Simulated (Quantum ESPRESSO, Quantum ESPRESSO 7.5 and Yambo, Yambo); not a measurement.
# A GW chain in Yambo: ZrS2 (1T monolayer)

How does a plane-wave GW calculation on ZrS2 (1T monolayer) run from the first input to the gap?

Program: Quantum ESPRESSO 7.5 and Yambo 5.3.0. Level of theory: PBE and many-body steps on it, plane waves. Results are calculated unless marked as measured.

## 1. Set-up

The cell holds 3 atoms: 1 Zr and 2 S. Its edges and angles: a = 3.686 Å, b = 3.686 Å, c = 16.000 Å, α = 90.0°, β = 90.0°, γ = 120.0°. Vacuum lies along c.

The structure was relaxed with PBE. The runs that relaxed it are not among those shown.

## 2. Ground state

This step: Quantum ESPRESSO 7.5; DFT, PBE, plane waves, norm-conserving pseudopotentials.

The ground-state density comes first.

Contents of pw.in:

```
&control
  calculation = 'scf'
  prefix = 'x'
  outdir = 'o'
  pseudo_dir = 'pseudo'
/
&system
  ibrav = 0
  nat = 3
  ntyp = 2
  ecutwfc = 58.0
  nbnd = 17
  force_symmorphic = .true.
/
&electrons
  conv_thr = 1e-10
  electron_maxstep = 80
  mixing_beta = 0.5
/
ATOMIC_SPECIES
  Zr 91.224 Zr.upf
  S 32.06 S.upf
CELL_PARAMETERS angstrom
  3.6856801387 -0.0000000002 0.0000000000
  -1.8428400692 3.1918926304 0.0000000000
  0.0000000000 0.0000000000 16.0000000000
ATOMIC_POSITIONS crystal
  Zr 0.0000000000 0.0000000000 0.5000000000
  S 0.3333333333 0.6666666667 0.5905314989
  S 0.6666666667 0.3333333333 0.4094685011
K_POINTS automatic
  9 9 1 0 0 0
```

On the command line:

```console
$ OMP_NUM_THREADS=1 mpirun -n 8 pw.x -nk 8 -in pw.in > pw.out
```

The log of the run:

```text
Program PWSCF v.7.5 starts

     This program is part of the open-source Quantum ESPRESSO suite
     for quantum simulation of materials; please cite
         "P. Giannozzi et al., J. Phys.:Condens. Matter 21 395502 (2009);
         "P. Giannozzi et al., J. Phys.:Condens. Matter 29 465901 (2017);
         "P. Giannozzi et al., J. Chem. Phys. 152 154105 (2020);
     in publications or presentations arising from this work. More details at
     Message from routine setup:
     using ibrav=0 with symmetry is DISCOURAGED, use correct ibrav instead

     G-vector sticks info

     bravais-lattice index     =            0
     lattice parameter (alat)  =       6.9649  a.u.
     unit-cell volume          =    1270.2304 (a.u.)^3
     number of atoms/cell      =            3
     number of atomic types    =            2
     number of electrons       =        24.00
     number of Kohn-Sham states=           17
     kinetic-energy cutoff     =      58.0000  Ry
     charge density cutoff     =     232.0000  Ry
     scf convergence threshold =      1.0E-10
     mixing beta               =       0.5000
     number of iterations used =            8  plain     mixing
     Exchange-correlation= PBE
                           (   1   4   3   4   0   0   0)

     celldm(1)=   6.964926  celldm(2)=   0.000000  celldm(3)=   0.000000
     celldm(4)=   0.000000  celldm(5)=   0.000000  celldm(6)=   0.000000

     crystal axes: (cart. coord. in units of alat)
               a(1) = (   1.000000  -0.000000   0.000000 )
               a(2) = (  -0.500000   0.866025   0.000000 )
               a(3) = (   0.000000   0.000000   4.341125 )

     reciprocal axes: (cart. coord. in units 2 pi/alat)
               b(1) = (  1.000000  0.577350 -0.000000 )
               b(2) = (  0.000000  1.154701 -0.000000 )
               b(3) = ( -0.000000 -0.000000  0.230355 )
     Pseudo is Norm-conserving + core correction, Zval = 12.0
     Generated using ONCVPSP code by D. R. Hamann
     Using radial grid of 1622 points,  6 beta functions with:
     Pseudo is Norm-conserving + core correction, Zval =  6.0
     Generated using ONCVPSP code by D. R. Hamann
     Using radial grid of 1146 points,  6 beta functions with:
     Zr               12.00    91.22400     Zr( 1.00)
     S                 6.00    32.06000     S ( 1.00)

     12 Sym. Ops., with inversion, found

   Cartesian axes

     site n.     atom                  positions (alat units)
         1        Zr     tau(   1) = (   0.0000000   0.0000000   2.1705627  )
         2        S      tau(   2) = (  -0.0000000   0.5773503   2.5635713  )
         3        S      tau(   3) = (   0.5000000   0.2886751   1.7775541  )

     number of k points=    12
                       cart. coord. in units 2pi/alat
        k(    1) = (   0.0000000   0.0000000   0.0000000), wk =   0.0246914
        k(    2) = (   0.0000000   0.1283001   0.0000000), wk =   0.1481481
        k(    3) = (   0.0000000   0.2566001   0.0000000), wk =   0.1481481
        k(    4) = (   0.0000000   0.3849002   0.0000000), wk =   0.1481481
        k(    5) = (   0.0000000   0.5132002   0.0000000), wk =   0.1481481
        k(    6) = (   0.1111111   0.1924501   0.0000000), wk =   0.1481481
        k(    7) = (   0.1111111   0.3207501   0.0000000), wk =   0.2962963
        k(    8) = (   0.1111111   0.4490502   0.0000000), wk =   0.2962963
        k(    9) = (   0.1111111   0.5773503   0.0000000), wk =   0.1481481
        k(   10) = (   0.2222222   0.3849002   0.0000000), wk =   0.1481481
        k(   11) = (   0.2222222   0.5132002   0.0000000), wk =   0.2962963
        k(   12) = (   0.3333333   0.5773503   0.0000000), wk =   0.0493827

     Dense  grid:    75723 G-vectors     FFT dimensions: (  36,  36, 150)

     Initial potential from superposition of free atoms

     starting charge      23.9976, renormalised to      24.0000
     Starting wfcs are   18 randomized atomic wfcs

     per-process dynamical memory:    56.3 Mb

     Self-consistent Calculation

     iteration #  1     ecut=    58.00 Ry     beta= 0.50

     Threshold (ethr) on eigenvalues was too large:
     Diagonalizing with lowered threshold

     total energy              =    -145.67518223 Ry
     estimated scf accuracy    <       0.21158482 Ry

     iteration #  2     ecut=    58.00 Ry     beta= 0.50

     total energy              =    -145.70296460 Ry
     estimated scf accuracy    <       0.10419965 Ry

     iteration #  3     ecut=    58.00 Ry     beta= 0.50

     total energy              =    -145.72939425 Ry
     estimated scf accuracy    <       0.02066251 Ry

     iteration #  4     ecut=    58.00 Ry     beta= 0.50

     total energy              =    -145.73175528 Ry
     estimated scf accuracy    <       0.00117244 Ry

     iteration #  5     ecut=    58.00 Ry     beta= 0.50

     total energy              =    -145.73193279 Ry
     estimated scf accuracy    <       0.00039779 Ry

     iteration #  6     ecut=    58.00 Ry     beta= 0.50

     total energy              =    -145.73197691 Ry
     estimated scf accuracy    <       0.00001346 Ry

     iteration #  7     ecut=    58.00 Ry     beta= 0.50

     total energy              =    -145.73198289 Ry
     estimated scf accuracy    <       0.00000484 Ry

     iteration #  8     ecut=    58.00 Ry     beta= 0.50

     total energy              =    -145.73198341 Ry
     estimated scf accuracy    <       0.00000066 Ry

     iteration #  9     ecut=    58.00 Ry     beta= 0.50

     total energy              =    -145.73198350 Ry
     estimated scf accuracy    <       0.00000003 Ry

     iteration # 10     ecut=    58.00 Ry     beta= 0.50

     total energy              =    -145.73198350 Ry
     estimated scf accuracy    <       0.00000001 Ry

     iteration # 11     ecut=    58.00 Ry     beta= 0.50

     total energy              =    -145.73198351 Ry
     estimated scf accuracy    <          8.1E-10 Ry

     iteration # 12     ecut=    58.00 Ry     beta= 0.50

     total energy              =    -145.73198351 Ry
     estimated scf accuracy    <          1.1E-10 Ry

     iteration # 13     ecut=    58.00 Ry     beta= 0.50

     End of self-consistent calculation

          k = 0.0000 0.0000 0.0000 (  9571 PWs)   bands (ev):

   -50.5077 -28.5605 -28.4147 -28.4147 -13.9463 -12.8051  -5.2519  -4.2020
    -4.2020  -2.3846  -1.6019  -1.6019   0.0860   0.0860   1.0274   3.6215
     3.6215

          k = 0.0000 0.1283 0.0000 (  9531 PWs)   bands (ev):

   -50.5056 -28.5542 -28.4441 -28.4209 -13.8252 -12.8243  -5.1011  -4.4256
    -4.1288  -2.3468  -2.1281  -1.9179   0.1636   0.4782   1.1969   3.1044
     3.5457

          k = 0.0000 0.2566 0.0000 (  9517 PWs)   bands (ev):

   -50.5004 -28.5391 -28.5171 -28.4370 -13.5113 -12.8656  -4.8363  -4.6083
    -3.9797  -3.5540  -2.3624  -1.9676  -0.0016   1.1030   1.5520   2.8752
     3.5141

          k = 0.0000 0.3849 0.0000 (  9476 PWs)   bands (ev):

     [... further k-points ...]

     highest occupied, lowest unoccupied level (ev):    -1.6019   -0.3848

!    total energy              =    -145.73198351 Ry
     estimated scf accuracy    <          1.2E-11 Ry

     The total energy is the sum of the following terms:
     one-electron contribution =    -510.51902366 Ry
     hartree contribution      =     256.03971013 Ry
     xc contribution           =     -32.71153417 Ry
     ewald contribution        =     141.45886420 Ry

     convergence has been achieved in  13 iterations

     XML data file, charge density, pseudopotentials, collected wavefunctions

=------------------------------------------------------------------------------=
   JOB DONE.
=------------------------------------------------------------------------------=
```

It took 9.1 s on 8 MPI ranks of Arm Neoverse V1, shared host; peak memory 0.75 GiB.

This step gave:

```
total energy               : -1982.7846 eV
gap                        : 1.217 eV
k of the valence top       : 0, 0, 0
k of the conduction bottom : 0, 0.4444, 0
least direct gap           : 1.688 eV
```

The gap is indirect, with the least direct gap 0.47 eV higher.

## 3. Bands along the symmetry lines

The cheap functional maps the bands first; the places of the edges decide which points the dearer methods must see.

Contents of pw.in:

```
&control
  calculation = 'bands'
  prefix = 'x'
  outdir = 'o'
  pseudo_dir = 'pseudo'
/
&system
  ibrav = 0
  nat = 3
  ntyp = 2
  ecutwfc = 58.0
  nbnd = 18
  force_symmorphic = .true.
/
&electrons
  conv_thr = 1e-9
  electron_maxstep = 80
  diago_full_acc = .true.
  diago_thr_init = 5e-6
/
ATOMIC_SPECIES
  Zr 91.224 Zr.upf
  S 32.06 S.upf
CELL_PARAMETERS angstrom
  3.6856801387 -0.0000000002 0.0000000000
  -1.8428400692 3.1918926304 0.0000000000
  0.0000000000 0.0000000000 16.0000000000
ATOMIC_POSITIONS crystal
  Zr 0.0000000000 0.0000000000 0.5000000000
  S 0.3333333333 0.6666666667 0.5905314989
  S 0.6666666667 0.3333333333 0.4094685011
K_POINTS crystal
  25
  0.00000000 0.00000000 0.00000000 1
  0.06250000 0.00000000 0.00000000 1
  0.12500000 0.00000000 0.00000000 1
  0.18750000 0.00000000 0.00000000 1
  0.25000000 0.00000000 0.00000000 1
  0.31250000 0.00000000 0.00000000 1
  0.37500000 0.00000000 0.00000000 1
  0.43750000 0.00000000 0.00000000 1
  0.50000000 0.00000000 0.00000000 1
  0.47916667 0.04166667 0.00000000 1
  0.45833333 0.08333333 0.00000000 1
  0.43750000 0.12500000 0.00000000 1
  0.41666666 0.16666666 0.00000000 1
  0.39583333 0.20833333 0.00000000 1
  0.37500000 0.25000000 0.00000000 1
  0.35416666 0.29166666 0.00000000 1
  0.33333333 0.33333333 0.00000000 1
  0.29166666 0.29166666 0.00000000 1
  0.25000000 0.25000000 0.00000000 1
  0.20833333 0.20833333 0.00000000 1
  0.16666666 0.16666666 0.00000000 1
  0.12500000 0.12500000 0.00000000 1
  0.08333333 0.08333333 0.00000000 1
  0.04166667 0.04166667 0.00000000 1
  0.00000000 0.00000000 0.00000000 1
```

The log of the run:

```text
[banner, memory and clock lines left out]
Program PWSCF v.7.5 starts

     Atomic positions and unit cell read from directory:
     o/x.save/

     Message from routine setup:
     using ibrav=0 with symmetry is DISCOURAGED, use correct ibrav instead

     G-vector sticks info

     bravais-lattice index     =            0
     lattice parameter (alat)  =       6.9649  a.u.
     unit-cell volume          =    1270.2304 (a.u.)^3
     number of atoms/cell      =            3
     number of atomic types    =            2
     number of electrons       =        24.00
     number of Kohn-Sham states=           18
     kinetic-energy cutoff     =      58.0000  Ry
     charge density cutoff     =     232.0000  Ry
     Exchange-correlation= PBE
                           (   1   4   3   4   0   0   0)

     celldm(1)=   6.964926  celldm(2)=   0.000000  celldm(3)=   0.000000
     celldm(4)=   0.000000  celldm(5)=   0.000000  celldm(6)=   0.000000

     crystal axes: (cart. coord. in units of alat)
               a(1) = (   1.000000  -0.000000   0.000000 )
               a(2) = (  -0.500000   0.866025   0.000000 )
               a(3) = (   0.000000   0.000000   4.341125 )

     reciprocal axes: (cart. coord. in units 2 pi/alat)
               b(1) = (  1.000000  0.577350 -0.000000 )
               b(2) = (  0.000000  1.154701 -0.000000 )
               b(3) = ( -0.000000 -0.000000  0.230355 )
     Pseudo is Norm-conserving + core correction, Zval = 12.0
     Generated using ONCVPSP code by D. R. Hamann
     Using radial grid of 1622 points,  6 beta functions with:
     Pseudo is Norm-conserving + core correction, Zval =  6.0
     Generated using ONCVPSP code by D. R. Hamann
     Using radial grid of 1146 points,  6 beta functions with:
     Zr               12.00    91.22400     Zr( 1.00)
     S                 6.00    32.06000     S ( 1.00)

     12 Sym. Ops., with inversion, found

   Cartesian axes

     site n.     atom                  positions (alat units)
         1        Zr     tau(   1) = (   0.0000000   0.0000000   2.1705627  )
         2        S      tau(   2) = (  -0.0000000   0.5773503   2.5635713  )
         3        S      tau(   3) = (   0.5000000   0.2886751   1.7775541  )

     number of k points=    25
                       cart. coord. in units 2pi/alat
        k(    1) = (   0.0000000   0.0000000   0.0000000), wk =   0.0800000
        k(    2) = (   0.0625000   0.0360844   0.0000000), wk =   0.0800000
        k(    3) = (   0.1250000   0.0721688   0.0000000), wk =   0.0800000
[...]
[... 13 further rows ...]
        k(   24) = (   0.0416667   0.0721688   0.0000000), wk =   0.0800000
        k(   25) = (   0.0000000   0.0000000   0.0000000), wk =   0.0800000

     Dense  grid:    75723 G-vectors     FFT dimensions: (  36,  36, 150)

     The potential is recalculated from file :
     o/x.save/charge-density

     Starting wfcs are   18 randomized atomic wfcs

     Band Structure Calculation

     End of band structure calculation

          k = 0.0000 0.0000 0.0000 (  9571 PWs)   bands (ev):

   -50.5077 -28.5605 -28.4147 -28.4147 -13.9464 -12.8051  -5.2519  -4.2020
    -4.2020  -2.3846  -1.6019  -1.6019   0.0860   0.0860   1.0274   3.6214
     3.6215   3.9213

          k = 0.0625 0.0361 0.0000 (  9547 PWs)   bands (ev):

   -50.5070 -28.5585 -28.4243 -28.4167 -13.9072 -12.8114  -5.2030  -4.2866
[...]
3.5924   4.0373

          k = 0.1250 0.0722 0.0000 (  9535 PWs)   bands (ev):

[...]
3.5326   4.3400

[...]
k = 0.0417 0.0722 0.0000 (  9561 PWs)   bands (ev):

[...]
3.5713   4.0777

          k = 0.0000 0.0000 0.0000 (  9571 PWs)   bands (ev):

   -50.5077 -28.5605 -28.4147 -28.4147 -13.9464 -12.8051  -5.2519  -4.2020
    -4.2020  -2.3846  -1.6019  -1.6019   0.0860   0.0860   1.0274   3.6214
     3.6214   3.9213

     XML data file, pseudopotentials, collected wavefunctions
```

Elapsed: 5.8 s, on 8 MPI ranks; peak memory 0.67 GiB.

Numbers from this step:

```yaml
gap: 1.195 eV
k_of_the_valence_top: 0, 0, 0
k_of_the_conduction_bottom: 0.5, 0, 0
least_direct_gap: 1.688 eV
```

The gap is 1.195 eV, −0.022 eV from the run before at this level.

The electronic bands at the labelled points (eV, zero at the top of the highest filled band):

```csv
point,band 9,band 10,band 11,band 12,band 13,band 14,band 15,band 16
Γ,-2.60,-0.78,0.00,0.00,1.69,1.69,2.63,5.22
halfway,-2.35,-2.19,-0.84,-0.41,1.54,2.83,3.24,4.57
M,-2.36,-2.17,-1.11,-0.93,1.20,3.36,3.64,5.57
halfway,-2.15,-2.06,-1.74,-1.18,1.86,3.30,3.36,5.07
K,-3.04,-1.76,-1.76,-1.51,2.38,3.16,3.16,5.30
halfway,-2.60,-1.91,-1.48,-0.45,2.12,2.39,3.51,4.58
Γ,-2.60,-0.78,0.00,0.00,1.69,1.69,2.63,5.22
```

## 4. Empty states on the mesh, 6×6×1 mesh, 160 bands

The sums over transitions need many empty states on a uniform mesh; this step solves for them.

Contents of pw.in:

```
&control
  calculation = 'nscf'
  prefix = 'x'
  outdir = 'o'
  pseudo_dir = 'pseudo'
/
&system
  ibrav = 0
  nat = 3
  ntyp = 2
  ecutwfc = 58.0
  nbnd = 160
  force_symmorphic = .true.
/
&electrons
  conv_thr = 1e-9
  electron_maxstep = 80
  diago_full_acc = .true.
  diago_thr_init = 5e-6
/
ATOMIC_SPECIES
  Zr 91.224 Zr.upf
  S 32.06 S.upf
CELL_PARAMETERS angstrom
  3.6856801387 -0.0000000002 0.0000000000
  -1.8428400692 3.1918926304 0.0000000000
  0.0000000000 0.0000000000 16.0000000000
ATOMIC_POSITIONS crystal
  Zr 0.0000000000 0.0000000000 0.5000000000
  S 0.3333333333 0.6666666667 0.5905314989
  S 0.6666666667 0.3333333333 0.4094685011
K_POINTS automatic
  6 6 1 0 0 0
```

On the command line:

```console
$ OMP_NUM_THREADS=1 mpirun -n 8 pw.x -nk 4 -in pw.in > pw.out
```

The log of the run:

```text
[banner, memory and clock lines left out]
Program PWSCF v.7.5 starts

     Atomic positions and unit cell read from directory:
     o/x.save/

     Message from routine setup:
     using ibrav=0 with symmetry is DISCOURAGED, use correct ibrav instead

     bravais-lattice index     =            0
     lattice parameter (alat)  =       6.9649  a.u.
     unit-cell volume          =    1270.2304 (a.u.)^3
     number of atoms/cell      =            3
     number of atomic types    =            2
     number of electrons       =        24.00
     number of Kohn-Sham states=          160
     kinetic-energy cutoff     =      58.0000  Ry
     charge density cutoff     =     232.0000  Ry
     Exchange-correlation= PBE
                           (   1   4   3   4   0   0   0)

     celldm(1)=   6.964926  celldm(2)=   0.000000  celldm(3)=   0.000000
     celldm(4)=   0.000000  celldm(5)=   0.000000  celldm(6)=   0.000000

     crystal axes: (cart. coord. in units of alat)
               a(1) = (   1.000000  -0.000000   0.000000 )
               a(2) = (  -0.500000   0.866025   0.000000 )
               a(3) = (   0.000000   0.000000   4.341125 )

     reciprocal axes: (cart. coord. in units 2 pi/alat)
               b(1) = (  1.000000  0.577350 -0.000000 )
               b(2) = (  0.000000  1.154701 -0.000000 )
               b(3) = ( -0.000000 -0.000000  0.230355 )
     Pseudo is Norm-conserving + core correction, Zval = 12.0
     Generated using ONCVPSP code by D. R. Hamann
     Using radial grid of 1622 points,  6 beta functions with:
     Pseudo is Norm-conserving + core correction, Zval =  6.0
     Generated using ONCVPSP code by D. R. Hamann
     Using radial grid of 1146 points,  6 beta functions with:
     Zr               12.00    91.22400     Zr( 1.00)
     S                 6.00    32.06000     S ( 1.00)

     12 Sym. Ops., with inversion, found

   Cartesian axes

     site n.     atom                  positions (alat units)
         1        Zr     tau(   1) = (   0.0000000   0.0000000   2.1705627  )
         2        S      tau(   2) = (  -0.0000000   0.5773503   2.5635713  )
         3        S      tau(   3) = (   0.5000000   0.2886751   1.7775541  )

     number of k points=     7
                       cart. coord. in units 2pi/alat
        k(    1) = (   0.0000000   0.0000000   0.0000000), wk =   0.0555556
        k(    2) = (   0.0000000   0.1924501   0.0000000), wk =   0.3333333
        k(    3) = (   0.0000000   0.3849002   0.0000000), wk =   0.3333333
        k(    4) = (  -0.0000000  -0.5773503   0.0000000), wk =   0.1666667
        k(    5) = (   0.1666667   0.2886751   0.0000000), wk =   0.3333333
        k(    6) = (   0.1666667   0.4811252   0.0000000), wk =   0.6666667
        k(    7) = (   0.3333333   0.5773503   0.0000000), wk =   0.1111111

     Dense  grid:    75723 G-vectors     FFT dimensions: (  36,  36, 150)

     The potential is recalculated from file :
     o/x.save/charge-density

     Starting wfcs are   18 randomized atomic wfcs +  142 random wfcs

     Band Structure Calculation

     End of band structure calculation

          k = 0.0000 0.0000 0.0000 (  9571 PWs)   bands (ev):

   -50.5077 -28.5605 -28.4147 -28.4147 -13.9464 -12.8051  -5.2519  -4.2020
    -4.2020  -2.3846  -1.6019  -1.6019   0.0860   0.0860   1.0274   3.6214
     3.6214   3.9213   4.5427   4.7502   5.1828   6.8080   7.4995   8.2222
[...]
[... 8 further rows ...]
[...]
k = 0.0000 0.1925 0.0000 (  9527 PWs)   bands (ev):

[...]
[... 8 further rows ...]
[...]
k = 0.0000 0.3849 0.0000 (  9476 PWs)   bands (ev):

[...]
[... 8 further rows ...]
    44.9939  45.1692  45.2461  45.6216  45.7914  45.9625  46.0578  46.4720
    46.6930  46.9200  47.3053  47.3650  47.6320  47.9014  48.0601  48.3286

          k =-0.0000-0.5774 0.0000 (  9422 PWs)   bands (ev):

     [... further k-points ...]

     highest occupied, lowest unoccupied level (ev):    -1.6019   -0.4066

     XML data file, pseudopotentials, collected wavefunctions
```

It took 20 s on 8 MPI ranks; peak memory 0.94 GiB.

Numbers from this step:

```yaml
gap: 1.195 eV
k_of_the_valence_top: 0, 0, 0
k_of_the_conduction_bottom: 0, -0.5, 0
least_direct_gap: 1.688 eV
k_points_computed: 7
lowest_point_of_the_top_converged_band_above_the_valence_top: 47.82 eV
```

On this mesh the gap is 1.195 eV.

[end of part 1 of 2]

[Paths, hosts, dates, memory and timing lines, banners, echoed tables and standing remarks are left out of the program output.]

[Logs are printed without paths, hosts, clocks, repeated set-up lines and the standing remarks that a program may print on its own settings, such as how far it seeks lower states.]

[Runs of the session that timed out or met a known fault of the program may be left out.]

[Hosts, paths, dates, database ids (printed as entryN), source tags and the programs' standing remarks are cut or masked in the printed files.]
